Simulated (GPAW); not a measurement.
# Ballistic transport through a Ag chain with a Zn atom bridging one bond, from relaxation to T(E)

How well does a Ag chain with a Zn atom bridging one bond conduct once its atoms have relaxed, and how much do cheaper levels lose?

Main program and level: GPAW 26.7.0; GPAW LCAO, PAW setups; relaxation of the junction within the symmetry of its start, lead ends held, in the first sound run; inputs show where later runs differ.

**1. The structure**

The cell holds 15 atoms: 14 Ag and 1 Zn. Its edges and angles: a = 9.000 Å, b = 9.000 Å, c = 37.440 Å, α = 90.0°, β = 90.0°, γ = 90.0°. Regions: left lead, 7 atoms (7 Ag); channel, 1 atom (1 Zn); right lead, 7 atoms (7 Ag). Vacuum lies along a and b. The structure is stacked along c, and the current runs across the ab planes.

Coordinates:

```cif
data_structure
_symmetry_space_group_name_H-M 'P 1'
_symmetry_Int_Tables_number 1
_cell_length_a 9.0000
_cell_length_b 9.0000
_cell_length_c 37.4400
_cell_angle_alpha 90.000
_cell_angle_beta 90.000
_cell_angle_gamma 90.000
_cell_volume 3032.64
loop_
_atom_site_label
_atom_site_type_symbol
_atom_site_fract_x
_atom_site_fract_y
_atom_site_fract_z
_atom_site_occupancy
Ag1 Ag 0.50000 0.50000 0.03552 1
Ag2 Ag 0.50000 0.50000 0.10657 1
Ag3 Ag 0.50000 0.50000 0.17762 1
Ag4 Ag 0.50000 0.50000 0.24866 1
Ag5 Ag 0.50000 0.50000 0.31971 1
Ag6 Ag 0.50000 0.50000 0.39076 1
Ag7 Ag 0.50000 0.50000 0.46181 1
Zn8 Zn 0.74191 0.50000 0.50000 1
Ag9 Ag 0.50000 0.50000 0.53819 1
Ag10 Ag 0.50000 0.50000 0.60924 1
Ag11 Ag 0.50000 0.50000 0.68029 1
Ag12 Ag 0.50000 0.50000 0.75134 1
Ag13 Ag 0.50000 0.50000 0.82238 1
Ag14 Ag 0.50000 0.50000 0.89343 1
Ag15 Ag 0.50000 0.50000 0.96448 1
```

**2. Relaxation**

Transmission follows bond lengths closely, so the atoms between the held lead ends are relaxed first, within whatever symmetry the start has.

File run.py:

```python
import json
from ase import Atoms
from ase.constraints import FixAtoms
from ase.optimize import BFGS
from gpaw import GPAW, FermiDirac

device = Atoms(
    ['Ag', 'Ag', 'Ag', 'Ag', 'Ag', 'Ag', 'Ag', 'Zn', 'Ag', 'Ag', 'Ag', 'Ag', 'Ag', 'Ag', 'Ag'],
    positions=[
        [4.50000, 4.50000, 1.33000],
        [4.50000, 4.50000, 3.99000],
        [4.50000, 4.50000, 6.65000],
        [4.50000, 4.50000, 9.31000],
        [4.50000, 4.50000, 11.97000],
        [4.50000, 4.50000, 14.63000],
        [4.50000, 4.50000, 17.29000],
        [6.67717, 4.50000, 18.72000],
        [4.50000, 4.50000, 20.15000],
        [4.50000, 4.50000, 22.81000],
        [4.50000, 4.50000, 25.47000],
        [4.50000, 4.50000, 28.13000],
        [4.50000, 4.50000, 30.79000],
        [4.50000, 4.50000, 33.45000],
        [4.50000, 4.50000, 36.11000]],
    cell=[[9.0, 0.0, 0.0], [0.0, 9.0, 0.0], [0.0, 0.0, 37.44]],
    pbc=True)

device.set_constraint(FixAtoms([0, 1, 2, 3, 4, 5, 9, 10, 11, 12, 13, 14]))
device.calc = GPAW(mode='lcao', basis='dzp', xc='PBE', h=0.18,
                   kpts={'size': (1, 1, 2), 'gamma': True},
                   symmetry={'tolerance': 1e-3, 'extra_ids': [1, 1, 1, 1, 1, 1, 0, 0, 0, 1, 1, 1, 1, 1, 1]},
                   occupations=FermiDirac(0.1), maxiter=250,
                   mixer=dict(beta=0.1, nmaxold=8, weight=100.0),
                   convergence=dict(density=0.0001), txt='relax.txt')
path = []
opt = BFGS(device, maxstep=0.15)
opt.attach(lambda: path.append((device.get_potential_energy(), device.positions.tolist(), device.get_forces().tolist())))
relaxed = bool(opt.run(fmax=0.05, steps=50))
json.dump(dict(relaxed=relaxed, path=path, positions=device.positions.tolist(), moments=device.get_magnetic_moments().tolist(),
               forces=device.get_forces(apply_constraint=False).tolist()), open('result.json', 'w'))
```

Run with:

```bash
> OMP_NUM_THREADS=1 OPENBLAS_NUM_THREADS=1 python run.py
```

The log of the run:

```text
Step          Energy          fmax
BFGS:    0      -12.785043        0.199254
BFGS:    1      -12.786436        0.189415
BFGS:    2      -12.786977        0.216048
BFGS:    3      -12.790915        0.049138
```

The job ended after 3.5 min (1 thread of Arm Neoverse V2, shared host; peak memory 1.9 GiB).

The steps of the relaxation:

```csv
step,energy less that of the first step (eV),largest force (eV/Å)
1,0.0000,0.1993
2,-0.0013,0.1894
3,-0.0008,0.2160
4,-0.0053,0.0491
```

The atoms that moved most (Å):

```
atom      dx     dy      dz  length
 Zn8  -0.021  0.000   0.000   0.021
 Ag9   0.014  0.000  -0.012   0.018
 Ag7   0.014  0.000   0.012   0.018
```

The relaxation lowered the energy of the cell by 0.00533 eV (energies extrapolated to zero smearing; the optimiser's log prints free energies). The largest force left on a free atom is 0.049 eV/Å.

**3. GPAW, dzp**

The script solves lead and junction separately, takes H and S in the orbital basis, and joins semi-infinite leads through their self-energies; the dzp basis is the working standard.

This step: GPAW LCAO, PAW setups; Landauer transmission from Green's functions with principal layers (ASE), zero bias (GPAW 26.7.0).

File run.py:

```python
import json
import numpy as np
from ase import Atoms
from ase.transport.calculators import TransportCalculator
from gpaw import GPAW, FermiDirac
from gpaw.lcao.tools import get_lcao_hamiltonian
from scipy.linalg import eigh

# The junction with lead layers at both ends, along the third cell vector
device = Atoms(
    ['Ag', 'Ag', 'Ag', 'Ag', 'Ag', 'Ag', 'Ag', 'Zn', 'Ag', 'Ag', 'Ag', 'Ag', 'Ag', 'Ag', 'Ag'],
    positions=[
        [4.50000, 4.50000, 1.33000],
        [4.50000, 4.50000, 3.99000],
        [4.50000, 4.50000, 6.65000],
        [4.50000, 4.50000, 9.31000],
        [4.50000, 4.50000, 11.97000],
        [4.50000, 4.50000, 14.63000],
        [4.51373, 4.50000, 17.30175],
        [6.65576, 4.50000, 18.72000],
        [4.51373, 4.50000, 20.13825],
        [4.50000, 4.50000, 22.81000],
        [4.50000, 4.50000, 25.47000],
        [4.50000, 4.50000, 28.13000],
        [4.50000, 4.50000, 30.79000],
        [4.50000, 4.50000, 33.45000],
        [4.50000, 4.50000, 36.11000]],
    cell=[[9.0, 0.0, 0.0], [0.0, 9.0, 0.0], [0.0, 0.0, 37.44]],
    pbc=True)

# One principal layer of the lead: the first 4 atoms of the device
lead = Atoms(
    ['Ag', 'Ag', 'Ag', 'Ag'],
    positions=[
        [4.50000, 4.50000, 1.33000],
        [4.50000, 4.50000, 3.99000],
        [4.50000, 4.50000, 6.65000],
        [4.50000, 4.50000, 9.31000]],
    cell=[[9.0, 0.0, 0.0], [0.0, 9.0, 0.0], [0.0, 0.0, 10.64]],
    pbc=True)

settings = dict(mode='lcao', basis='dzp', xc='PBE', h=0.2,
                occupations=FermiDirac(0.1), maxiter=250,
                mixer=dict(beta=0.1, nmaxold=8, weight=100.0),
                convergence=dict(density=0.0001))
energies = np.arange(-2, 2 + 1e-9, 0.025)
eta = 0.0001
n1, n2 = 1, 1
# k and -k transmit alike, so half of the mesh across the current serves
mesh = [(i, j) for i in range(n1) for j in range(n2) if (i, j) <= (-i % n1, -j % n2)]
weights = np.array([1 if (i, j) == (-i % n1, -j % n2) else 2 for i, j in mesh]) / (n1 * n2)

# [... helper functions left out ...]
fermi_lead = ground_state(lead, (1, 1, 11), 'lead.txt')
fermi_device = ground_state(device, (1, 1, 2), 'device.txt')
# [... loop over the mesh left out, but for ...]
        # Shift the lead onto the potential of the device's first layer
        shift = ((H[:, 0, 0] - H0[:, 0, 0]) / S0[0, 0]).real.mean()
# [...]
kT = 8.617333e-5 * 300
bias = [0.1, 0.2, 0.5, 1.0, 1.5, 2.0]
# [... integrals and printing left out ...]
```

The log of the run:

```text
basis functions: device 399, principal layer 108
Fermi level: lead -3.7843 eV, device -3.6099 eV; lead shifted by -0.0026 eV
largest coupling past the next layer 3.56e-05 eV, largest misfit of the first layer 0.032 eV
  E-E_F (eV)   T (one spin)  [channel counts left out]
    -2.000    6.1839e-02
    -1.975    5.2903e-02
    -1.950    4.4368e-02
    -1.925    3.6337e-02
    -1.900    2.8910e-02
    -1.875    2.2152e-02
    -1.850    1.6068e-02
    -1.825    1.0572e-02
    -1.800    5.3953e-03
    -1.775    3.4968e-05
    -1.750    3.3849e-06
    -1.725    1.9525e-06
    -1.700    1.4045e-05
    -1.675    2.7715e-05
    -1.650    3.3626e-05
    -1.625    2.4655e-05
[...]
1.825    9.9445e-01
     1.850    9.9506e-01
     1.875    9.9562e-01
     1.900    9.9614e-01
     1.925    9.9661e-01
     1.950    9.9704e-01
     1.975    9.9742e-01
     2.000    9.9776e-01
conductance at 300 K: 0.041261 G0 a cell; thermopower -146.9 uV/K
current from the zero-bias T(E) at 0.1 V: 0.36977 uA
current from the zero-bias T(E) at 0.2 V: 1.0245 uA
current from the zero-bias T(E) at 0.5 V: 6.3665 uA
current from the zero-bias T(E) at 1.0 V: 26.018 uA
current from the zero-bias T(E) at 1.5 V: 53.063 uA
current from the zero-bias T(E) at 2.0 V: 83.133 uA
```

The job ended after 1.7 min (1 thread; peak memory 1.4 GiB).

This step gave:

```yaml
conductance: 0.04126 G₀
largest_coupling_past_the_next_principal_layer: 3.56e-5 eV
largest_misfit_of_the_first_principal_layer: 0.03236 eV
shift_that_aligns_the_lead: -0.002624 eV
basis_functions_of_the_junction: 399
basis_functions_of_a_principal_layer: 108
transmission_at_the_fermi_level_one_spin: 0.02445
```

One spin. The transmission, zone mean by energy, zero at the Fermi level:

| energy (eV) | transmission, zone mean |
| --- | --- |
| -2.000 | 0.0618 |
| -1.800 | 0.00540 |
| -1.600 | 3.7e-8 |
| -1.400 | 3.9e-8 |
| -1.200 | 4.1e-8 |
| -1.050 | 0.931 |
| -1.000 | 0.700 |
| -0.800 | 0.639 |
| -0.600 | 0.591 |
| -0.400 | 0.451 |
| -0.200 | 0.171 |
| 0.000 | 0.0245 |
| 0.200 | 0.374 |
| 0.400 | 0.641 |
| 0.600 | 0.794 |
| 0.800 | 0.885 |
| 1.000 | 0.935 |
| 1.200 | 0.961 |
| 1.400 | 0.977 |
| 1.600 | 0.987 |
| 1.800 | 0.994 |
| 2.000 | 0.998 |

Not self-consistent under bias; the bias window is split evenly. The current through one cell, from the zero-bias transmission by bias:

```csv
bias (V),"current through one cell, from the zero-bias transmission (μA)"
0.100,0.370
0.200,1.02
0.500,6.37
1.000,26.0
1.500,53.1
2.000,83.1
```

Table of transmission of the three most open eigenchannels by energy, zero at the Fermi level:

```
energy (eV)  channel 1  channel 2  channel 3
     -2.000     0.0333     0.0282     3.8e-4
     -1.800    0.00301    0.00185     5.4e-4
     -1.600     3.7e-8    2.0e-10    6.5e-12
     -1.400     3.9e-8    5.9e-12          0
     -1.200     4.1e-8    2.6e-12          0
     -1.000      0.700     1.0e-9    3.5e-10
     -0.800      0.639     2.6e-8    5.5e-12
     -0.600      0.591     3.0e-8    6.3e-12
     -0.400      0.451     3.2e-8    6.4e-12
     -0.200      0.171     3.3e-8    6.4e-12
      0.000     0.0245     3.4e-8    6.4e-12
      0.200      0.374     3.4e-8    6.3e-12
      0.400      0.641     3.4e-8    6.3e-12
      0.600      0.794     3.5e-8    6.2e-12
      0.800      0.885     3.5e-8    6.1e-12
      1.000      0.935     3.5e-8    6.1e-12
      1.200      0.961     3.5e-8    6.0e-12
      1.400      0.977     3.5e-8    5.9e-12
      1.600      0.987     3.4e-8    5.9e-12
      1.800      0.994     3.4e-8    5.8e-12
      2.000      0.998     3.3e-8    5.7e-12
```

One computed point stands apart from its neighbours (T = 6.9e-6 at -0.05 eV, between 0.00672 and 0.00601), which enters the thermal average. Couplings past the next layer reach 3.6e-5 eV, small enough to drop; the matrix elements of the cell's first layer differ from the bulk lead's by up to 0.032 eV. That layer keeps its own values in the calculation, and only beyond it is the lead taken as perfect. The Fermi levels of lead and junction count from different zeros of potential, one for each periodic cell; with both set to zero, the small remaining shift is what aligns them. By hand: G = 0.04126 × 77.48 μS = 3.20 μS, a resistance of 313 kΩ; at 0.1 V a linear junction would pass 0.320 μA, and the integral over the bias window gives 0.370 μA.

**4. GPAW, szp: basis = "szp(dzp)"**

One radial function a shell plus polarisation makes the matrices smaller; the question is what that costs.

run.py, as its differences from that of step 3:

```diff
@@ -41,3 +41,3 @@
 
-settings = dict(mode='lcao', basis='dzp', xc='PBE', h=0.2,
+settings = dict(mode='lcao', basis='szp(dzp)', xc='PBE', h=0.2,
                 occupations=FermiDirac(0.1), maxiter=250,
```

The log of the run:

```text
basis functions: device 222, principal layer 60
Fermi level: lead -3.7331 eV, device -3.5674 eV; lead shifted by -0.0012 eV
largest coupling past the next layer 3.56e-05 eV, largest misfit of the first layer 0.035 eV
  E-E_F (eV)   T (one spin)  channels
    -2.000    6.5878e-02    3.0000
    -1.975    5.8870e-02    3.0000
    -1.950    5.1799e-02    3.0000
    -1.925    4.4732e-02    3.0000
    -1.900    3.7790e-02    3.0000
    -1.875    3.1117e-02    3.0000
    -1.850    2.4837e-02    3.0000
    -1.825    1.8998e-02    3.0000
    -1.800    1.3510e-02    3.0000
    -1.775    7.9934e-03    3.0000
    -1.750    2.2036e-04    1.0000
    -1.725    2.1838e-04    1.0000
    -1.700    2.2439e-04    1.0000
    -1.675    2.1235e-04    1.0000
    -1.650    1.8167e-04    1.0000
    -1.625    1.3206e-04    1.0000
[...]
1.825    9.9115e-01    1.0000
     1.850    9.9197e-01    1.0000
     1.875    9.9274e-01    1.0000
     1.900    9.9346e-01    1.0000
     1.925    9.9413e-01    1.0000
     1.950    9.9476e-01    1.0000
     1.975    9.9535e-01    1.0000
     2.000    9.9588e-01    1.0000
conductance at 300 K: 0.047437 G0 a cell; thermopower -142.1 uV/K
current from the zero-bias T(E) at 0.1 V: 0.41668 uA
current from the zero-bias T(E) at 0.2 V: 1.1128 uA
current from the zero-bias T(E) at 0.5 V: 6.5371 uA
current from the zero-bias T(E) at 1.0 V: 26.251 uA
current from the zero-bias T(E) at 1.5 V: 53.203 uA
current from the zero-bias T(E) at 2.0 V: 82.732 uA
```

The job ended after 51 s (1 thread; peak memory 1.4 GiB).

Numbers from this step:

| Quantity | Value |
| --- | --- |
| conductance | 0.04744 G₀ |
| largest misfit of the first principal layer | 0.03456 eV |
| shift that aligns the lead | -0.001204 eV |
| basis functions of the junction | 222 |
| basis functions of a principal layer | 60 |
| transmission at the Fermi level (one spin) | 0.03104 |
| open channels of the lead at the Fermi level (one spin) | 1 |

One spin. Table of transmission, zone mean by energy, zero at the Fermi level:

| energy (eV) | transmission, zone mean |
| --- | --- |
| -2.000 | 0.0659 |
| -1.800 | 0.0135 |
| -1.600 | 6.0e-5 |
| -1.400 | 1.0e-7 |
| -1.200 | 1.1e-7 |
| -1.050 | 0.805 |
| -1.000 | 0.652 |
| -0.800 | 0.634 |
| -0.600 | 0.597 |
| -0.400 | 0.457 |
| -0.200 | 0.167 |
| 0.000 | 0.0310 |
| 0.200 | 0.384 |
| 0.400 | 0.638 |
| 0.600 | 0.786 |
| 0.800 | 0.875 |
| 1.000 | 0.926 |
| 1.200 | 0.954 |
| 1.400 | 0.971 |
| 1.600 | 0.982 |
| 1.800 | 0.990 |
| 2.000 | 0.996 |

Crossings of the lead's bands, unfolded to its shortest repeat. The open channels, zone mean by energy, zero at the Fermi level:

```
energy (eV)  open channels, zone mean
     -2.000                         3
     -1.900                         3
     -1.800                         3
     -1.700                         1
     -1.600                         1
     -1.500                         0
     -1.400                         0
     -1.300                         0
     -1.200                         0
     -1.100                         0
     -1.000                         1
     -0.900                         1
     -0.800                         1
     -0.700                         1
     -0.600                         1
     -0.500                         1
     -0.400                         1
     -0.300                         1
     -0.200                         1
     -0.100                         1
      0.000                         1
      0.100                         1
      0.200                         1
      0.300                         1
      0.400                         1
      0.500                         1
      0.600                         1
      0.700                         1
      0.800                         1
      0.900                         1
      1.000                         1
      1.100                         1
      1.200                         1
      1.300                         1
      1.400                         1
      1.500                         1
      1.600                         1
      1.700                         1
      1.800                         1
      1.900                         1
      2.000                         1
```

Not self-consistent under bias; the bias window is split evenly. The current through one cell, from the zero-bias transmission by bias:

```csv
bias (V),"current through one cell, from the zero-bias transmission (μA)"
0.100,0.417
0.200,1.11
0.500,6.54
1.000,26.3
1.500,53.2
2.000,82.7
```

The transmission of the three most open eigenchannels by energy, zero at the Fermi level:

```
energy (eV)  channel 1  channel 2  channel 3
     -2.000     0.0370     0.0263    0.00258
     -1.900     0.0194     0.0153    0.00307
     -1.800    0.00555    0.00555    0.00241
     -1.700     2.2e-4     9.8e-8    1.1e-11
     -1.600     6.0e-5     9.9e-8          0
     -1.500     1.0e-7          0          0
     -1.400     1.0e-7          0          0
     -1.300     1.1e-7          0          0
     -1.200     1.1e-7          0          0
     -1.100     6.3e-8     3.0e-9          0
     -1.000      0.652     4.5e-8          0
     -0.900      0.633     8.1e-8          0
     -0.800      0.634     8.9e-8          0
     -0.700      0.625     9.3e-8          0
     -0.600      0.597     9.5e-8          0
     -0.500      0.542     9.6e-8          0
     -0.400      0.457     9.8e-8          0
     -0.300      0.333     9.9e-8          0
     -0.200      0.167     9.9e-8          0
     -0.100     0.0209     9.8e-8          0
      0.000     0.0310     1.0e-7          0
      0.100      0.198     1.0e-7          0
      0.200      0.384     1.0e-7          0
      0.300      0.530     1.0e-7          0
      0.400      0.638     1.0e-7          0
      0.500      0.721     1.0e-7          0
      0.600      0.786     1.0e-7          0
      0.700      0.837     1.1e-7          0
      0.800      0.875     1.1e-7          0
      0.900      0.905     1.1e-7          0
      1.000      0.926     1.1e-7          0
      1.100      0.942     1.1e-7          0
      1.200      0.954     1.1e-7          0
      1.300      0.963     1.1e-7          0
      1.400      0.971     1.1e-7          0
      1.500      0.977     1.1e-7          0
      1.600      0.982     1.1e-7          0
      1.700      0.986     1.1e-7          0
      1.800      0.990     1.1e-7          0
      1.900      0.993     1.1e-7          0
      2.000      0.996     1.1e-7          0
```

The conductance, 0.0474 G₀, lies 15 % above that of the dzp run. One computed point stands apart from its neighbours (T = 2.4e-4 at -0.05 eV, between 0.00429 and 0.00939), which enters the thermal average.

**5. GPAW, sz: basis = "sz(dzp)"**

One function for each valence shell of the setup, as for a first survey of a large system.

run.py, as its differences from that of step 4:

```diff
@@ -41,3 +41,3 @@
 
-settings = dict(mode='lcao', basis='szp(dzp)', xc='PBE', h=0.2,
+settings = dict(mode='lcao', basis='sz(dzp)', xc='PBE', h=0.2,
                 occupations=FermiDirac(0.1), maxiter=250,
```

The log of the run:

```text
basis functions: device 177, principal layer 48
Fermi level: lead -3.7330 eV, device -3.5741 eV; lead shifted by -0.0023 eV
largest coupling past the next layer 3.59e-05 eV, largest misfit of the first layer 0.023 eV
  E-E_F (eV)   T (one spin)  channels
    -2.000    8.3438e-02    3.0000
    -1.975    7.8858e-02    3.0000
    -1.950    7.4251e-02    3.0000
[...]
1.975    9.9430e-01    1.0000
     2.000    9.9491e-01    1.0000
conductance at 300 K: 0.043091 G0 a cell; thermopower -141.6 uV/K
current from the zero-bias T(E) at 0.1 V: 0.37872 uA
current from the zero-bias T(E) at 0.2 V: 1.0141 uA
current from the zero-bias T(E) at 0.5 V: 6.0777 uA
current from the zero-bias T(E) at 1.0 V: 25.174 uA
current from the zero-bias T(E) at 1.5 V: 51.944 uA
current from the zero-bias T(E) at 2.0 V: 81.905 uA
```

It took 39 s on 1 thread; peak memory 1.3 GiB.

This step gave:

* conductance: 0.04309 G₀
* largest coupling past the next principal layer: 3.59e-5 eV
* largest misfit of the first principal layer: 0.02300 eV
* shift that aligns the lead: -0.002349 eV
* basis functions of the junction: 177
* basis functions of a principal layer: 48
* transmission at the Fermi level (one spin): 0.02820

The conductance, 0.0431 G₀, lies 4.4 % above that of the dzp run. One computed point stands apart from its neighbours (T = 2.4e-4 at -0.05 eV, between 0.00389 and 0.00860), which enters the thermal average.

(Part 1 of 2 ends here.)

[Logs are printed without paths, hosts, clocks, repeated set-up lines and the standing remarks that a program may print on its own settings, such as how far it seeks lower states.]

[Hosts, paths, dates, database ids (printed as entryN), source tags and the programs' standing remarks are cut or masked in the printed files.]
